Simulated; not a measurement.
# V(100) / 1 layer W(100) / V(100): conductance against the span of the transmission's k-mesh, part 2 of 2

Aim: how far does the span of the transmission's k-mesh move the conductance of V(100) / 1 layer W(100) / V(100), and what does each rung cost?

unnamed code; plane-wave DFT, PBE, PAW files; ballistic transport by layer matching (Landauer), zero bias.

So far, junction conductance per cell (G₀): step 4 (rung 3) 1.89; step 5 (rung 4) 1.90. Also lead conductance per cell (G₀): step 4 2.42; step 5 2.50.

## 6. Rung 5

This rung of a ladder sets the span of the transmission's k-mesh to 100 Å.

File input.yaml:

```yaml
crystal:
  lattice:
    - [3.026, 0.0, 0.0]
    - [0.0, 3.026, 0.0]
    - [0.0, 0.0, 18.3738959698]
  atoms:
    - { symbol: V, position: [0.0, 0.0, 0.0411725418] }
    - { symbol: V, position: [0.5, 0.5, 0.1235176254] }
    - { symbol: V, position: [0.0, 0.0, 0.205862709] }
    - { symbol: V, position: [0.5, 0.5, 0.2882077927] }
    - { symbol: V, position: [0.0, 0.0, 0.3705528763] }
    - { symbol: W, position: [0.5, 0.5, 0.4588274582] }
    - { symbol: V, position: [0.0, 0.0, 0.5471020401] }
    - { symbol: V, position: [0.5, 0.5, 0.6294471237] }
    - { symbol: V, position: [0.0, 0.0, 0.7117922073] }
    - { symbol: V, position: [0.5, 0.5, 0.794137291] }
    - { symbol: V, position: [0.0, 0.0, 0.8764823746] }
    - { symbol: V, position: [0.5, 0.5, 0.9588274582] }
kpoints:
  mp_grid: { grid: [10, 10, 2] }
hamiltonian:
  xc: pbe
scf:
  occupations: { method: fermi_dirac, width: 0.1 }
output:
  transmission:
    leads: [[0, 1]]
    kmesh: [34, 34]
    e_range: [-0.27, 0.27]
    de: 0.036
```

Started as:

```sh
$ dft run input.yaml --threads 4 --pin off --max-ram 8192MiB --backend cpu --events-out ev --progress --plain --runs-dir out
```

Numbers of over 12 decimals in the logs are rounded to 6 here.

What it wrote:

```text
[...]
Crystal: 12 atoms, lattice volume = 168.244 Å³
Basis set: ecut = 420 eV, 3229 PW (Γ)
Bands: 95, of which v1, the nominal top of the filled ones, is band 79 counted from 1 (78 counted from 0)
Symmetry: 16 space group operations
[...]
k-points: 42 of 200
[...]
--- Transmission ---
  basis      : 81 plane waves across, 24 finite elements along
  points     : 171, standing for a mesh of 34 x 34
[...]
filled         : 19.7 meV over the level at which it is neutral
    channels       : 2.431661e0 a spin
[...]
slowest decay  : 0.0116 /Å at (0.4706, 0.2941)
  junction   : crystal 0 to crystal 0, -0.70 to 16.16 Å
    transmission   : 1.870567e0 a spin
[...]
resistance     : 1.4659e-4 Ω µm² beyond half of each lead's own
[key lines of the parts left out:]
SCF converged after 8 iterations
Free energy (F): -42421.693973 eV
Fermi energy:    16.566892 eV
```

Wall time 2.2 min (4 threads of Arm Neoverse V2, shared host); peak memory 0.94 GiB.

This step gave:

```
ballistic conductance of the lead                                          : 2.10e15 S/m²
estimated errors of the lead's conductance                                 : 0, 1.8, 2 % (band edges, k-mesh, distance from neutral)
lead conductance per cell                                                  : 2.483 G₀
junction conductance per cell                                              : 1.898 G₀
estimated errors of the junction's conductance                             : 0.1, 0.3, 1.7, 0.4, 1.2 % (energy step, band edges, k-mesh, leads' steps, distance from neutral)
area resistance that the stack adds (contact term taken off, spin by spin) : 0.1466 fΩ m²
```

The conductance of the junction is 1.6e15 S/m², 0.24 % under the 1.6e15 S/m² of the last finished run, within the error estimates, leads' steps apart, of 4.6 and 1.7 %.

## 7. Rung 6

This rung of a ladder sets the span of the transmission's k-mesh to 150 Å.

Edit input.yaml of step 6 so:

```diff
@@ -27,3 +27,3 @@
     leads: [[0, 1]]
-    kmesh: [34, 34]
+    kmesh: [50, 50]
     e_range: [-0.27, 0.27]
```

What it wrote:

```text
[...]
Crystal: 12 atoms, lattice volume = 168.244 Å³
Basis set: ecut = 420 eV, 3229 PW (Γ)
Bands: 95, of which v1, the nominal top of the filled ones, is band 79 counted from 1 (78 counted from 0)
Symmetry: 16 space group operations
[...]
k-points: 42 of 200
[...]
--- Transmission ---
  basis      : 81 plane waves across, 24 finite elements along
  points     : 351, standing for a mesh of 50 x 50
[...]
filled         : 19.7 meV over the level at which it is neutral
    channels       : 2.420400e0 a spin
[...]
slowest decay  : 0.0140 /Å at (0.3200, 0.3200)
  junction   : crystal 0 to crystal 0, -0.70 to 16.16 Å
    transmission   : 1.868789e0 a spin
[...]
resistance     : 1.4711e-4 Ω µm² beyond half of each lead's own
[key lines of the parts left out:]
SCF converged after 8 iterations
Free energy (F): -42421.693973 eV
Fermi energy:    16.566892 eV
```

Run time: 4.5 min. Hardware: 4 threads; peak memory 0.94 GiB.

Numbers from this step:

```
estimated errors of the lead's conductance                                 : 0, 0.7, 2.1 % (band edges, k-mesh, distance from neutral)
lead conductance per cell                                                  : 2.482 G₀
conductance of the junction                                                : 1.60e15 S/m²
junction conductance per cell                                              : 1.896 G₀
estimated errors of the junction's conductance                             : 0.1, 0.4, 0.7, 0.4, 1.3 % (energy step, band edges, k-mesh, leads' steps, distance from neutral)
area resistance that the stack adds (contact term taken off, spin by spin) : 0.1471 fΩ m²
```

The conductance of the junction is 1.6e15 S/m², 0.13 % under the 1.6e15 S/m² of the last finished run, within the error estimates, leads' steps apart, of 1.7 and 1.3 %.

## 8. Cost and result by level

Times are for 4 threads of Arm Neoverse V2, shared host. Results by setting:

```tsv
no.	rung (Å)	conductance of the junction (S/m²)	area resistance that the stack adds (contact term taken off, spin by spin) (fΩ m²)	time	memory (GiB)
1	35	1.60e15	0.1394	28 s	0.94
2	60	1.61e15	0.1483	55 s	0.94
3	100	1.61e15	0.1466	2.2 min	0.94
4	150	1.60e15	0.1471	4.5 min	0.94
```

The runs together. The transmission, zone mean by energy, zero at the Fermi level:

```tsv
energy (eV)	35	60	100	150
-0.270	1.81	1.84	1.83	1.83
-0.234	2.04	1.99	1.98	1.99
-0.198	2.06	2.04	2.03	2.02
-0.162	2.14	2.04	2.06	2.06
-0.126	2.08	2.03	2.04	2.05
-0.090	1.97	2.03	2.02	2.01
-0.054	1.91	1.98	1.95	1.97
-0.018	1.89	1.92	1.92	1.91
0.018	1.90	1.88	1.87	1.87
0.054	1.84	1.83	1.84	1.84
0.090	1.80	1.75	1.79	1.78
0.126	1.76	1.70	1.73	1.73
0.162	1.74	1.68	1.69	1.69
0.198	1.62	1.63	1.63	1.62
0.234	1.55	1.60	1.57	1.56
0.270	1.47	1.53	1.49	1.49
```

## 9. What came out

```yaml
conductance_span_of_the_transmission_s_k_mesh_35: 1.596×10¹⁵ S/m²
conductance_span_of_the_transmission_s_k_mesh_60: 1.610×10¹⁵ S/m²
conductance_span_of_the_transmission_s_k_mesh_100: 1.606×10¹⁵ S/m²
conductance_span_of_the_transmission_s_k_mesh_150: 1.604×10¹⁵ S/m²
```

Over the ladder the conductance spans 1.1 %. Distance from the last rung (150, 4.5 min): 10: 0.68 % in 12 s; 20: 0.59 % in 18 s; 35: 0.54 % in 28 s; 60: 0.37 % in 55 s; 100: 0.13 % in 2.2 min. From 10 on, every rung lies within 2 % of the last, at 4.5 % of its time. That rung is coarser than advised, so other results of it aren't to be trusted. The area resistance, a difference of two terms and so more sensitive, spans 0.139 to 0.148 fΩ m² over the rungs at advised settings. The last rung is a reference, not a proven limit, and errors from the settings that all rungs share don't show in this ladder. Spin-orbit coupling is left out, which matters for W. Among the rungs at advised settings, the program's error estimates for the conductances, leads' steps apart, run from 1.3 to 14 %. W(100) is compressed by 4.4 % in plane to fit V(100).

[Logs are printed without paths, hosts, clocks, repeated set-up lines and the standing remarks that a program may print on its own settings, such as how far it seeks lower states.]

[Hosts, paths, dates, database ids (printed as entryN), source tags and the programs' standing remarks are cut or masked in the printed files.]
